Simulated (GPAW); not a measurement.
# Calculated records

```
! title: Work function of CO/Ir(110) at several levels
! method: GPAW, PAW setups; slab in vacuum (and 2 further levels or steps)
! program: GPAW 26.7.0
! settings of one run: mode pw, cutoff 500 eV, PBE, k mesh (8, 12), fermi-dirac smearing, smearing width 0.1 eV, nbands 160, dipole on, probe 4.8 Å
! cost: 9 runs, 3.2 h in all on 1 thread of Arm Neoverse V2, shared host (the runs of this entry)
! notes: This run has no spin polarisation, although Ir can carry a moment. The in-plane lattice was kept as typed, which isn’t the functional’s own and leaves some strain; spin-orbit coupling and temperature are left out.
! work function, upper and lower face: 6.515 and 5.277 eV
! dipole along the normal: -0.0710 e Å
CELL_PARAMETERS angstrom
3.84000 0.00000 0.00000
0.00000 2.71529 0.00000
0.00000 0.00000 22.76058
ATOMIC_POSITIONS crystal
Ir 0.00000 0.00000 0.30755
Ir 0.50000 0.50000 0.36720
Ir 0.00000 0.00000 0.42685
Ir 0.50000 0.50000 0.48853
Ir 0.00000 0.00000 0.54524
C 0.00000 0.00000 0.62696
O 0.00000 0.00000 0.67787
```

[Logs are printed without paths, hosts, clocks, repeated set-up lines and the standing remarks that a program may print on its own settings, such as how far it seeks lower states.]

[Hosts, paths, dates, database ids (printed as entryN), source tags and the programs' standing remarks are cut or masked in the printed files.]
